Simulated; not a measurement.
# Grüneisen parameters and expansion of BiB (hypothetical, F-43m), part 2 of 4

Aim: how the vibrations of BiB (hypothetical) shift with volume, and the expansion that follows. The crystal structure is hypothetical: it was made by swapping elements on a known structure type.

DFT PBE, scalar-relativistic, plane waves, PAW.

So far. Step 2 (A first coarse run): The start is under -6.9 GPa at this level and looks like a metal on this mesh. Step 5 (Tight relaxation): The residual pressure is -3.4e-4 GPa, small enough for phonons.

### Step 6. Phonons, occupations Gaussian, smearing width 0.01 eV

The same q-mesh and k-mesh are kept at every volume, so that much of their error can cancel in the differences.

Input file input.yaml:

```yaml
crystal:
  lattice:
    - [0.0, 2.7613592034, 2.7613592034]
    - [2.7613592034, 0.0, 2.7613592034]
    - [2.7613592034, 2.7613592034, 0.0]
  atoms:
    - { symbol: B, position: [0.0, 0.0, 0.0] }
    - { symbol: Bi, position: [0.25, 0.25, 0.25] }
kpoints:
  mp_grid: { grid: [12, 12, 12] }
hamiltonian:
  xc: pbe
scf:
  occupations: { method: gaussian, width: 0.01 }
output:
  eigenvalues: true
phonons:
  method: dfpt
  qmesh: [4, 4, 4]
  temperatures: { t_max: 1000, t_step: 50 }
  qpath:
    path:
      - [[0.0, 0.0, 0.0], [-0.5, -0.5, 0.0], [-0.375, -0.375, 0.25]]
      - [[-0.375, 0.0, 0.375], [0.0, 0.0, 0.0], [0.0, 0.0, 0.5], [-0.5, -0.25, 0.25], [-0.5, -0.5, 0.0]]
    npoints: 10
```

Run with:

```bash
dft run input.yaml --threads 4 --pin off --max-ram 8192MiB --backend cpu --events-out ev --progress --plain --runs-dir out
```

Numbers of over 12 decimals in the logs are rounded to 6 here.

Log:

```text
Warning: phonons: the dynamical matrix that this run interpolates holds no multipole term above the dipole-dipole one, and a site of this crystal is no centre of inversion, so its interpolated transverse optical and acoustic branches and sound speeds can stay off near Gamma, and the density of states and the thermodynamics with them. What a run solves at a wave vector of phonons.qpoints, Gamma apart, where the deck admits one, is free of this, and under fd what a larger phonons.supercell samples
[...]
Crystal: 2 atoms, lattice volume = 42.111 Å³
Basis set: ecut = 420 eV, 869 PW (Γ), exchange–correlation on 54×54×54 points (8 copies of the dense FFT grid, shifted against one another)
Bands: 13, of which v1, the nominal top of the filled ones, is band 9 counted from 1 (8 counted from 0)
Symmetry: 24 space group operations
k-points: 72 of 1728 (time reversal used)
[...]
SCF iter   1: F=—  HF=-12550.879337 eV  |F-HF|=—  |Δ(HF+E_count)|=         —  Δρ=2.09e-3  dr2=3.04e-3  ethr=1.77e-3  ⟨swp⟩=6.0  Hψ=5079  notcnv=0
[...]
SCF iter   8: F=-12550.878485 eV  HF=-12550.878485 eV  |F-HF|=1.82e-12  |Δ(HF+E_count)|=  1.86e-10  Δρ=5.37e-8  dr2=1.43e-12  ethr=1.00e-12  ⟨swp⟩=6.9  Hψ=4345  notcnv=0
SCF 1 converged in 8 iterations: F = -12550.878485 eV  dr2 = 1.43e-12
[...]
SCF iter   9: F=-12550.878485 eV  HF=-12550.878485 eV  |F-HF|=5.46e-12  |Δ(HF+E_count)|=    0.00e0  Δρ=1.02e-7  dr2=2.26e-12  ethr=1.00e-12  ⟨swp⟩=3.0  Hψ=1941  notcnv=0
SCF 2 converged in 9 iterations: F = -12550.878485 eV  dr2 = 2.26e-12
k-points: 280 of 1728 (irreducible under 4 space group operations, time reversal used)
[...]
SCF iter   6: F=-12550.878485 eV  HF=-12550.878485 eV  |F-HF|=6.73e-11  |Δ(HF+E_count)|=  2.18e-11  Δρ=6.21e-7  dr2=7.87e-11  ethr=1.00e-12  ⟨swp⟩=5.7  Hψ=12059  notcnv=0
SCF 3 converged in 6 iterations: F = -12550.878485 eV  dr2 = 7.87e-11
NSCF: frozen V_eff on 26 k-points
DFPT response loops at Γ: preconditioner auto → none (the input reference at scf.mixing.eps_inf says where Resta's filter doesn't serve); β = 0.50; Broyden in place of MSR1
── the response to a field inside a basis, on 14×14×14 k-points: an SCF that follows is theirs, and a resumed run solves both again ──
Bands: 10, of which v1, the nominal top of the filled ones, is band 9 counted from 1 (8 counted from 0)
k-points: 280
[...]
Eigensolver: Dense (280 Hₖ)
SCF iter   1: F=—  HF=-12550.878281 eV  |F-HF|=—  |Δ(HF+E_count)|=         —  Δρ=8.05e-5  dr2=8.56e-7  ethr=1.00e-1
[...]
SCF iter   3: F=-12550.878282 eV  HF=-12550.878282 eV  |F-HF|=2.74e-8  |Δ(HF+E_count)|=   2.33e-7  Δρ=8.80e-6  dr2=4.43e-8  ethr=1.03e-9
SCF 1 converged in 3 iterations: F = -12550.878282 eV  dr2 = 4.43e-8
[...]
DFPT response loops at q = (0, 0, 0.25) (fractional): preconditioner auto → Resta (q_TF=auto, 2.368 Å⁻¹)  ε∞=19.8 (no band partly filled); β = 1.00, the filter's whole step (`scf.mixing.beta` (0.50) is not read by the response loops at its default; to damp them type it under 1.00, their step now; it binds the ground state too); Broyden in place of MSR1
[...]
SCF converged after 8 iterations
Free energy (F): -12550.878485 eV
[...]
Internal energy: -12550.878485 eV  (E = F + TS)
E sigma→0 (E₀):  -12550.878485 eV
Fermi energy:    10.358686 eV
[...]
--- Band table (eV; the first three rows and the last of 72) ---
  k-point 0: bands = [... 5 lower, -3.6976, 10.2815, 10.2815, 10.2815, 10.4352, 13.0686, 13.0686, 13.0686]
  k-point 1: bands = [... 5 lower, -3.6102, 8.9171, 10.1060, 10.1060, 11.1511, 13.2812, 13.2812, 13.3068]
  k-point 2: bands = [... 5 lower, -3.3526, 7.2587, 9.7221, 9.7221, 11.1887, 13.7370, 13.7370, 14.0532]
  k-point 71: bands = [... 5 lower, -0.7454, 2.8497, 5.8405, 6.2296, 13.5491, 14.1690, 15.2589, 16.3568]
--- Phonons (Γ-DFPT): 2 representative perturbations + reference (Σ response iterations 6) ---
  ASR residual: 5.924e-5 → 0.000e0 eV/Å²; symmetrization residual: 6.640e-7 eV/Å²
  ASR residual per site (eV/Å²): 3.74e-5 5.92e-5
  Γ frequencies (cm⁻¹): 0.00 0.00 0.00 514.92 514.92 514.92
  Unit cell's response to a homogeneous field: 3 representative field directions (Σ response iterations 15)
  ε∞ (high-frequency dielectric tensor):
       20.098721     0.000000     0.000000
        0.000000    20.098721     0.000000
        0.000000     0.000000    20.098721
  ε⁰ (static dielectric tensor): not given — the deck does not say what the cell's rigid motions are, and on a molecule in a box or a wire the rigid rotations would enter the sum over the modes at Γ. For a crystal or a slab, whose only rigid motions are the translations, set phonons.rigid_motions: translations.
  Born effective charges Z* (e; rows j = field, columns β = displacement):
    site 0:
        -1.09097    0.00000   -0.00000
         0.00000   -1.09097   -0.00000
        -0.00000   -0.00000   -1.09097
    site 1:
         1.09097   -0.00000    0.00000
        -0.00000    1.09097    0.00000
         0.00000    0.00000    1.09097
  Z* charge neutrality: 2.471e-3 e pre-enforcement
  solved inside a basis spanned on the 12×12×12 k-mesh, on 14×14×14 k-points transformed towards the longest dipole: ε∞ is read to err by 6.5e-2, Z* by 1.8e-2 e; Z* is corrected for what the basis lacks
  optical modes at Γ without the LO–TO term, one row a degenerate level:
      ω (cm⁻¹)  modes    IR ((D/Å)²/amu)
        514.92      3             8.0147
  optical modes at Γ + LO–TO along q̂ = [1.0000, 0.0000, 0.0000]:
      ω (cm⁻¹)  modes    IR ((D/Å)²/amu)
        514.92      2             5.3431
        521.42      1             2.6716
  optical modes at Γ + LO–TO along q̂ = [0.0000, 1.0000, 0.0000]:
      ω (cm⁻¹)  modes    IR ((D/Å)²/amu)
        514.92      2             5.3431
        521.42      1             2.6716
  optical modes at Γ + LO–TO along q̂ = [0.0000, 0.0000, 1.0000]:
      ω (cm⁻¹)  modes    IR ((D/Å)²/amu)
        514.92      2             5.3431
        521.42      1             2.6716
--- Phonons (arbitrary-q DFPT): 8 irreducible q on the 4×4×4 mesh ---
  q = [0.0000, 0.0000, 0.0000] (star 1, of the zone-centre solve; hermiticity 1.33e-7, symmetrization 7.71e-13): -0.00 -0.00 0.00 514.92 514.92 514.92
  q = [0.0000, 0.0000, 0.2500] (star 8, 2 solved perturbations on 936 of 1728 k-point pairs; hermiticity 9.50e-8, symmetrization 1.73e-13): 49.37 49.37 106.34 504.05 504.05 524.78
[...]
q = [0.0000, 0.2500, 0.2500] (star 6, 4 solved perturbations in 1608 linear systems a pass and spin channel, the states on 510 of 1728 k-point pairs; hermiticity 2.22e-7, symmetrization 7.67e-14): 67.26 67.26 108.05 488.21 488.21 534.47
[...]
sum rule: each row above includes the acoustic sum rule's correction from the zone centre's row sums; it moved no ω² by more than (0.97 cm⁻¹)²
  mesh force constants: q→R imaginary residual 1.50e-18; ASR residual 5.924e-5 → 0.000e0 eV/Å²; symmetrization residual 7.105e-15 eV/Å²
  interpolated dispersion: 63 rows × 6 modes
  density of states and harmonic sums: on the 20×20×20 q-mesh, interpolated from the force constants of a 4×4×4 supercell (with the dipole–dipole term)
  largest difference from the sums on the solved wave vectors: F 1.22e-2 eV, S 1.62e-5 and C_V 4.01e-6 eV/K
  zero-point energy: 0.110568 eV/cell   skipped modes (ω ≤ 0): 3   left out of the sums: 6.25e-5 of the cell's modes: C_V's classical limit lies that fraction below 3 k_B per atom; for a crystal, a wire or a layer, F and S can be off by more, and a phonons.interpolated_qmesh denser along its periods is the remedy for the sampling
```

Wall time 3.6 min (4 threads of Arm Neoverse V2, shared host); peak memory 2.4 GiB; 14 min of CPU time.

This step gave:

- Γ frequencies: 0, 0, 0, 514.9, 514.9, 514.9 cm⁻¹ (negative: imaginary)
- lowest frequency on the path: 0 cm⁻¹
- zero-point energy: 0.1106 eV/cell
- point group: -43m
- highest frequency: 546.1 cm⁻¹
- Debye temperature from the second moment: 669 K

LO-TO term included. Phonon branches along the path, in cm⁻¹:

```
    point  branch 1  branch 2  branch 3  branch 4  branch 5  branch 6
        Γ         0         0         0       515       515       521
  halfway        67        67       108       488       488       534
        X        84        84       153       473       473       546
  halfway        85        93       148       471       474       540
        U        85       108       136       468       478       530
jump to K        85       108       136       468       478       530
  halfway        58        81       109       497       499       519
        Γ         0         0         0       515       515       521
  halfway        49        49       106       504       504       525
        L        62        62       149       498       498       528
  halfway        79        96       136       478       489       522
        W        98       114       126       472       475       521
  halfway        92        95       144       473       473       535
        X        84        84       153       473       473       546
```

The phonon branches as a text plot (rows in cm⁻¹):

```
    535 |  *****************               **********       *****
    512 |****               ******************       *******
    489 |    ****         *******             ***********
    466 |        ************                          **********
    444 |
    421 |
    398 |
    375 |
    353 |
    330 |
    307 |
    284 |
    262 |
    239 |
    216 |
    193 |
    171 |
    148 |         ********                     *******       ****
    125 |       **        ******             **       *******
    102 |      *       ***********          *         *********
     80 |   *** *************** * **       *       ******     ***
     57 |  * ***               ******    ** *********
     34 | ***                     ****  ****
     11 |**                          ****
         Γ           X  U|K            Γ         L        W     X
```

Tetrahedra on 20 20 20, mean over bins of 5 cm⁻¹. Phonon density of states against wavenumber; read off at these points:

```
wavenumber (cm⁻¹)  phonon density of states (1/cm⁻¹/cell)
                2                                  1.0e-5
               18                                  6.8e-4
               32                                 0.00279
               48                                 0.00771
               62                                  0.0299
               78                                  0.0418
               82                                  0.0524
               92                                  0.0376
              108                                  0.0259
              122                                  0.0142
              132                                  0.0474
              138                                  0.0282
              148                                 0.00863
              162                                       0
              178                                       0
              192                                       0
              208                                       0
              222                                       0
              238                                       0
              252                                       0
              268                                       0
              282                                       0
              298                                       0
              312                                       0
              328                                       0
              342                                       0
              358                                       0
              372                                       0
              388                                       0
              402                                       0
              412                                       0
              428                                       0
              442                                       0
              458                                       0
              472                                  0.0661
              488                                  0.0566
              502                                  0.0251
              518                                  0.0042
              522                                   0.112
              532                                  0.0199
              548                                  3.0e-4
```

Harmonic. Thermo, by row:

```
T (K)  F_vib (meV/atom)  S (J/mol-atom/K)  C_V (J/mol-atom/K)
    0             55.28                 0                   0
   50             54.66             3.918               7.013
  100             50.91             10.26               11.11
  150             44.25             15.31               14.01
  200             35.16             19.71               16.65
  250              23.9             23.66               18.68
  300              10.7              27.2               20.13
  350             -4.23             30.39               21.18
  400            -20.74             33.27               21.93
  450            -38.67             35.88               22.49
  500            -57.89             38.28               22.91
  550             -78.3             40.48               23.24
  600            -99.81             42.51               23.49
  650            -122.3              44.4               23.69
  700            -145.8             46.16               23.86
  750            -170.2             47.81               23.99
  800            -195.3             49.36                24.1
  850            -221.3             50.83               24.19
  900              -248             52.21               24.27
  950            -275.4             53.53               24.34
 1000            -303.5             54.78                24.4
```

The modes has structure finer than the step of the table below, so its rows give means over 20 cm⁻¹, whole bins alone (the curve runs from -10 to 572 cm⁻¹). Peaks (cm⁻¹: height): B 477.1: 0.0575, 524.7: 0.0663; Bi 85.2: 0.0483, 132.8: 0.0388.

Phonopy on the run's constants, 17x17x17 mesh, Gaussian sigma 4.2 cm⁻¹. The modes by wavenumber; means over each step; values in 1/cm⁻¹/cell:

```
wavenumber (cm⁻¹)        B       Bi
                0   2.2e-6   6.9e-5
               20   5.5e-5  0.00111
               40   2.4e-4  0.00510
               60   9.0e-4   0.0221
               80  0.00141   0.0423
              100   7.6e-4   0.0294
              120   2.6e-4   0.0212
              140   1.1e-4   0.0238
              160   1.8e-6  0.00113
              180        0        0
              200        0        0
              220        0        0
              240        0        0
              260        0        0
              280        0        0
              300        0        0
              320        0        0
              340        0        0
              360        0        0
              380        0        0
              400        0        0
              420        0        0
              440        0        0
              460  0.00728   1.3e-4
              480   0.0534  0.00134
              500   0.0345  0.00127
              520   0.0385   8.4e-4
              540   0.0125   1.7e-4
              560   1.0e-4   7.5e-8
```

Born charge (rows field, columns displacement) (e), principal values of the symmetric part by kind of site:

```
atom  atoms with these values    low  middle   high   mean
  B1                        1  -1.09   -1.09  -1.09  -1.09
 Bi2                        1   1.09    1.09   1.09   1.09
```

In full for Bi2:

```
1.09 0.00 0.00
0.00 1.09 0.00
0.00 0.00 1.09
```

ε∞:

```
20.10  0.00  0.00
 0.00 20.10  0.00
 0.00  0.00 20.10
```

No LO-TO term. Modes at Γ, with each element's share of the kinetic energy:

```
mode  frequency (cm⁻¹)  symmetry  B %  Bi %
   1               0.0        T2    5    95
   2               0.0        T2    5    95
   3               0.0        T2    5    95
   4             514.9        T2   95     5
   5             514.9        T2   95     5
   6             514.9        T2   95     5
```

Displacements in mode 6 (514.9 cm⁻¹), the largest set to 1:
```
B1   0.00 -0.64  1.00
Bi2  0.00  0.03 -0.05
```

No mode is imaginary beyond numerical noise at the solved wavevectors.

### Step 7. A cell at another volume, V/V0 1.015

Symmetry fixes every atom, so a single point at the scaled cell gives the energy and pressure of this member.

The cell differs from the one that the last finished run ended in (a 3.905 → 3.925 Å, b 3.905 → 3.925 Å, c 3.905 → 3.925 Å).

input.yaml, the sections that differ from step 6:

```yaml
crystal:
  lattice:
    - [0.0, 2.775097535, 2.775097535]
    - [2.775097535, 0.0, 2.775097535]
    - [2.775097535, 2.775097535, 0.0]
  atoms:
    - { symbol: B, position: [0.0, 0.0, 0.0] }
    - { symbol: Bi, position: [0.25, 0.25, 0.25] }
output:
  forces: true
  stress: true
  eigenvalues: true
# kpoints, hamiltonian, scf: as in step 6
# phonons: removed
```

Log:

```text
[...]
Crystal: 2 atoms, lattice volume = 42.743 Å³
Basis set: ecut = 420 eV, 869 PW (Γ), exchange–correlation on 54×54×54 points (8 copies of the dense FFT grid, shifted against one another)
Bands: 13, of which v1, the nominal top of the filled ones, is band 9 counted from 1 (8 counted from 0)
Symmetry: 24 space group operations
[...]
k-points: 72 of 1728 (time reversal used)
[...]
SCF iter   1: F=—  HF=-12550.877156 eV  |F-HF|=—  |Δ(HF+E_count)|=         —  Δρ=2.03e-3  dr2=2.91e-3  ethr=1.77e-3  ⟨swp⟩=6.1  Hψ=5079  notcnv=0
[...]
SCF iter   6: F=-12550.876367 eV  HF=-12550.876367 eV  |F-HF|=2.56e-8  |Δ(HF+E_count)|=   6.04e-8  Δρ=7.75e-6  dr2=3.72e-8  ethr=5.56e-10  ⟨swp⟩=5.9  Hψ=4471  notcnv=0
SCF 1 converged in 6 iterations: F = -12550.876367 eV  dr2 = 3.72e-8
[...]
SCF converged after 6 iterations
Free energy (F): -12550.876367 eV
[...]
Internal energy: -12550.876367 eV  (E = F + TS)
E sigma→0 (E₀):  -12550.876367 eV
Entropy (-TS):   -0.000000 eV (-0.000 meV/atom)
Fermi energy:    10.080523 eV
[...]
--- Stress (GPa, compression-positive) ---
       -1.052141      -0.000000       0.000000
        0.000000      -1.052141       0.000000
       -0.000000       0.000000      -1.052141
  P = ⅓ Tr σ = -1.0521 GPa (-10.521 kbar)
--- Band table (eV; the first three rows and the last of 72) ---
  k-point 0: bands = [... 5 lower, -3.8067, 10.0582, 10.0582, 10.0582, 10.1005, 12.8239, 12.8239, 12.8239]
  k-point 1: bands = [... 5 lower, -3.7208, 8.6646, 9.8859, 9.8859, 10.8627, 13.0332, 13.0332, 13.0573]
  k-point 2: bands = [... 5 lower, -3.4679, 7.0339, 9.5085, 9.5085, 10.9088, 13.4830, 13.4830, 13.7933]
  k-point 71: bands = [... 5 lower, -0.9266, 2.6853, 5.6957, 6.0765, 13.2795, 13.9429, 14.9642, 16.1075]
```

Elapsed: 1 s, on 4 threads; peak memory 0.35 GiB.

Numbers from this step:

* pressure: -1.052 GPa
* volume per atom: 21.37 Å³
* gap on the k-mesh: 0.04233 eV

The run ends at a pressure of -1.05 GPa.

### Step 8. Other settings for the ground state

One run with other settings shows how much the ground state depends on them.

This step: DFT PBE, scalar-relativistic, plane waves, PAW; settings changed.

Edit input.yaml of step 7 so:

```diff
@@ -5,3 +5,3 @@
     - [2.775097535, 2.775097535, 0.0]
-  atoms:
+  ATOMS:
     - { symbol: B, position: [0.0, 0.0, 0.0] }
@@ -14,5 +14,6 @@
   occupations: { method: gaussian, width: 0.01 }
+  max_iter: 80
 output:
   forces: true
+  eigenvalues: true
   stress: true
-  eigenvalues: true
```

Log:

```text
Error: YAML parse error: error: line 6 column 3: unknown field `ATOMS`, expected one of checkpoint, saddle_side, structure_sha256, lattice, periodic, space_group, setting, atoms, reduce_to_primitive, conventional_axes, supercell, defects, symmetry, host
 --> <input>:6:3
  |
4 |     - [2.775097535, 0.0, 2.775097535]
5 |     - [2.775097535, 2.775097535, 0.0]
6 |   ATOMS:
  |   ^ unknown field `ATOMS`, expected one of checkpoint, saddle_side, structure_sha256, lattice, periodic, space_group, setting, atoms, reduce_to_primitive, conventional_axes, supercell, defects, symmetry, host
7 |     - { symbol: B, position: [0.0, 0.0, 0.0] }
8 |     - { symbol: Bi, position: [0.25, 0.25, 0.25] }
  |
```

It took 0.02 s on 4 threads; peak memory 0.019 GiB.

The program refused the input before any cycle.

The program's message: “Error: YAML parse error: error: line 6 column 3: unknown field `ATOMS`, expected one of checkpoint, saddle_side, structure_sha256, lattice, periodic, space_group, setting, atoms, reduce_to_primitive, …”

A key was misspelt on purpose.

[end of part 2 of 4]

[Logs are printed without paths, hosts, clocks, repeated set-up lines and the standing remarks that a program may print on its own settings, such as how far it seeks lower states.]

[Hosts, paths, dates, database ids (printed as entryN), source tags and the programs' standing remarks are cut or masked in the printed files.]

[A step with changed settings may run another functional than the one named; its input shows which.]

[Of the runs on displaced cells, only some may be shown.]
